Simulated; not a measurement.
# Mo2C monolayer: modes against uniaxial strain along the armchair direction, normal to a, with the width clamped, part 2 of 2

Aim: how do the optical modes of Mo2C monolayer shift and split under this strain?

DFT PBEsol, scalar-relativistic, plane waves, PAW; PAW set soft_1.

So far, highest optical mode at the zone centre (no LO-TO term) (cm⁻¹): step 4 (modes at rest) 670; step 6 (strain 5 %) 684.

## 8. Modes of this member: uniaxial strain of -3 % along the armchair direction, normal to a, with the width clamped

The zone-centre modes follow for uniaxial strain of -3 % along the armchair direction, normal to a, with the width clamped.

Contents of input.yaml:

```yaml
crystal:
  lattice:
    - [2.959898927, 0.0, 0.0]
    - [-1.4799494635, 2.4864472336, 0.0]
    - [0.0, 0.0, 28.6]
  atoms:
    - { symbol: C, position: [0.0, 0.0, 0.3496503497] }
    - { symbol: Mo, position: [0.3362417633, 0.6724835265, 0.3921036523] }
    - { symbol: Mo, position: [0.6637582367, 0.3275164735, 0.3071970471] }
  periodic: [true, true, false]
kpoints:
  mp_grid: { grid: [18, 18, 1] }
hamiltonian:
  xc: pbesol
  pseudopotentials: { kind: paw, paw: { folder: soft_1 }, xc_functional: pbe }
scf:
  occupations: { method: methfessel_paxton, width: 0.2 }
output:
  eigenvalues: true
phonons:
  method: dfpt
```

Started as:

```bash
> dft run input.yaml --threads 4 --pin off --max-ram 16384MiB --backend cpu --events-out ev --progress --plain --runs-dir out
```

Wall time 100 s (4 threads of Arm Neoverse V2, shared host); peak memory 1.4 GiB.

This step gave:

```
sum-rule residual before enforcement                    : 1.20e-5 eV/Å²
highest optical mode at the zone centre (no LO-TO term) : 689.4 cm⁻¹
lowest optical zone-centre mode                         : 145.6 cm⁻¹
```

Patterns of degenerate modes are one choice out of their space. The modes at Γ (shares of kinetic energy by element, %):

```
mode  frequency (cm⁻¹)  symmetry  C %  Mo %
   1               0.0  acoustic    6    94
   2               0.0  acoustic    6    94
   3               0.0  acoustic    6    94
   4             145.6        Bg    0   100
   5             155.4        Ag    0   100
   6             192.8        Ag    0   100
   7             616.6        Au   94     6
   8             630.7        Bu   94     6
   9             689.4        Bu   94     6
```

The lowest optical mode is real, 146 cm⁻¹, and the highest lies at 689.4 cm⁻¹.

For the highest optical mode at the zone centre (no LO-TO term), step 4 gave 670 cm⁻¹; this run, with strain -3 %, gives 689 cm⁻¹ (+3 %).

## 9. The series together

The members are set side by side, also those not shown above.

Energies are extrapolated to zero smearing, and E0 is that at rest; the cell is clamped and the atoms are relaxed; all runs use 18×18×1 k points and Methfessel-Paxton smearing of 0.2 eV. State of the crystal along the series:

```
strain (%)  E - E0 (meV/atom)
        -3              8.512
        -2              3.773
        -1              0.747
         0                  0
         1              1.268
         2              4.485
         3              9.662
         4              16.71
         5              25.45
```

Optical modes are counted from below at rest and tracked from member to member by their patterns, and modes that stay within 0.3 cm⁻¹ of each other stand once; labels, where given, are those at rest, then, where named, those of the strained cell; the cell is clamped and the atoms are relaxed; all runs use 18×18×1 k points and Methfessel-Paxton smearing of 0.2 eV. Optical modes along the series:

```
strain (%)  optical mode 1 Eg to Ag single part (cm⁻¹)  optical mode 2 Eg to Bg single part (cm⁻¹)  optical mode 3 A1g to Ag (cm⁻¹)  optical mode 4 Eu to Bu single part (cm⁻¹)  optical mode 5 Eu to Au single part (cm⁻¹)  optical mode 6 A2u to Bu (cm⁻¹)
        -3                                       155.4                                       145.6                            192.8                                       630.7                                       616.6                            689.4
        -2                                       164.9                                       155.7                            207.7                                       644.9                                       630.1                            683.8
        -1                                       166.9                                       161.4                            218.6                                       649.9                                       639.4                              677
         0                                         165                                         165                              223                                         648                                         648                            669.7
         1                                       161.7                                       168.4                            231.3                                       637.9                                       656.5                            665.2
         2                                       158.4                                       171.9                            240.1                                       620.9                                         664                            663.5
         3                                       156.7                                       175.6                            245.7                                       600.9                                       671.1                            662.6
         4                                       157.2                                       179.8                            248.5                                       580.1                                       677.9                            661.6
         5                                       159.1                                       184.3                            251.9                                       559.7                                       684.3                            660.4
```

Value and slope at zero strain of a cubic (a lower polynomial where under five rows exist) through the rows within 2 % of rest. Slopes at rest:

```
                               mode  frequency (cm⁻¹)  shift per percent of strain (cm⁻¹)
optical mode 1 Eg to Ag single part             165.1                               -2.93
optical mode 2 Eg to Bg single part             165.1                                3.29
           optical mode 3 A1g to Ag             224.2                                5.75
optical mode 4 Eu to Bu single part             647.8                                  -6
optical mode 5 Eu to Au single part             648.1                                8.58
           optical mode 6 A2u to Bu             669.9                               -6.16
```

## 10. What came out

```yaml
members: 9
highest_optical_mode_at_the_zone_centre_no_lo_to_term_at_rest: 669.7 cm⁻¹
optical_mode_3_a1g_to_ag_shift_per_percent: 5.75 cm⁻¹
optical_mode_4_eu_to_bu_single_part_shift_per_percent: -6.00 cm⁻¹
optical_mode_5_eu_to_au_single_part_shift_per_percent: 8.58 cm⁻¹
optical_mode_6_a2u_to_bu_shift_per_percent: -6.16 cm⁻¹
```

**Reading.** The strain lowers the symmetry: the level at 648.0 cm⁻¹ splits, into 559.7 and 684.3 cm⁻¹ at +5 %. Within 2 % of rest several modes bend away from a straight line, so single slopes hold only near rest. The fastest shift in the table of slopes is 8.6 cm⁻¹ for each percent (optical mode 5 Eu to Au single part). The width is clamped, so the contraction across the strain that a free sheet shows is left out. These are harmonic frequencies at zero temperature: anharmonic shifts, linewidths and thermal expansion are left out. With no gap, or one that is small against the smearing, the frequencies hang on the k mesh and the smearing, most of all near Kohn anomalies. The starting cell was built on a prototype and not taken from a measurement. The PAW files were made for PBE; the program adapts parts of them to the functional of the run, but their partial waves stay those of PBE, an approximation that was not tested in this session. Only the zone centre was solved, so an instability at another wavevector cannot show here.

[Logs are printed without paths, hosts, clocks, repeated set-up lines and the standing remarks that a program may print on its own settings, such as how far it seeks lower states.]

[Hosts, paths, dates, database ids (printed as entryN), source tags and the programs' standing remarks are cut or masked in the printed files.]
